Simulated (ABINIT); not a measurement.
# Calculated records

```cif
data_alsi3
_symmetry_space_group_name_H-M 'Pm-3m'
_symmetry_Int_Tables_number 221
_cell_length_a 3.9043
_cell_length_b 3.9043
_cell_length_c 3.9043
_cell_angle_alpha 90.000
_cell_angle_beta 90.000
_cell_angle_gamma 90.000
_cell_volume 59.52
loop_
_atom_site_label
_atom_site_type_symbol
_atom_site_symmetry_multiplicity
_atom_site_Wyckoff_symbol
_atom_site_fract_x
_atom_site_fract_y
_atom_site_fract_z
_atom_site_occupancy
Al1 Al 1 a 0.00000 0.00000 0.00000 1
Si1 Si 3 c 0.00000 0.50000 0.50000 1
_calc_subject 'AlSi3 (Pm-3m): from the cell to the phonon bands'
_calc_method 'DFT PBE, scalar-relativistic, plane waves, PseudoDojo norm-conserving pseudopotentials'
_calc_program 'ABINIT 10.8.3'
_calc_settings_of_one_run 'cutoff 16 Ha, 8×8×8 k-mesh, nonlocal form spherical harmonics, Gaussian occupations, smearing width 0.01 Ha, tolvrs 1.00e-10, 2×2×2 q-mesh'
_calc_notes 'The structure was built from a prototype and need not be the compound’s stable phase. The program’s warnings: ASR/=0 not allowed with q/=0 => ASR reset to 0 locally 
. The most unstable solved mode lies at q = (0.5, 0.5, 0.5), on the zone boundary, so the distortion that it points to doubles the cell. These are harmonic frequencies at zero temperature: anharmonic shifts and linewidths and thermal expansion are left out. In a metal the frequencies hang on the k mesh and the smearing, most of all near Kohn anomalies. The runs are without spin polarisation, although the cell has an odd electron count or an open d or f shell, so a magnetic state was not tested. The q mesh stands for a supercell only 7.8 Å across, so branches between the solved wavevectors are rough.'
_calc_space_group_after_relaxation 'Pm-3m'
_calc_volume_per_atom '14.9 Å³'
_calc_highest_optical_zone_centre_mode_no_lo_to_term '292.1 cm⁻¹'
_calc_lowest_optical_zone_centre_mode '-39.8 cm⁻¹'
_calc_q_mesh '2×2×2'
_calc_lowest_mode_on_the_q_mesh_acoustic_ones_at_the_zone_centre_apart '-81.5 cm⁻¹'
_calc_imaginary_modes_on_the_q_mesh 'yes'
```

Measured cost of this study's runs, whether or not they are used above (ABINIT, PBE, AlSi3, 4 atoms), on shared hosts:

| run | k-mesh | cutoff | q-mesh | hardware | runs | wall time |
| --- | --- | --- | --- | --- | --- | --- |
| single point | 6×6×6 | 16 Ha | – | 4 MPI ranks of Arm Neoverse V1 | 1 | 4.6 s |
| relax cell and atoms | 4×4×4 | 18 Ha | – | 4 MPI ranks of Arm Neoverse V1 | 1 | 4.7 s |
| relax cell and atoms | 8×8×8 | 21 Ha | – | 4 MPI ranks of Arm Neoverse V1 | 1 | 33 s |
| single point | 8×8×8 | 16 Ha | – | 4 MPI ranks of Arm Neoverse V1 | 1 | 8 s |
| zone-centre linear response | 8×8×8 | 16 Ha | – | 4 MPI ranks of Arm Neoverse V1 | 1 | 42 s |
| zone-centre analysis | 8×8×8 | 16 Ha | – | 1 thread of Arm Neoverse V1 | 2 | 0.49 to 0.51 s each |
| phonons by linear response | 8×8×8 | 16 Ha | 2×2×2 | 4 MPI ranks of Arm Neoverse V1 | 1 | 13 min |
| phonon dispersion | 8×8×8 | 16 Ha | 2×2×2 | 1 thread of Arm Neoverse V1 | 1 | 0.54 s |
| phonon density of states | 8×8×8 | 16 Ha | 2×2×2 | 1 thread of Arm Neoverse V1 | 1 | 0.77 s |

Each time is that of one step. Some steps read the files of earlier runs, which need not all be listed here.

[Host names and launcher messages were left out of these logs when they were recorded.]

[Logs are printed without paths, hosts, clocks, repeated set-up lines and the standing remarks that a program may print on its own settings, such as how far it seeks lower states.]

[Hosts, paths, dates, database ids (printed as entryN), source tags and the programs' standing remarks are cut or masked in the printed files.]
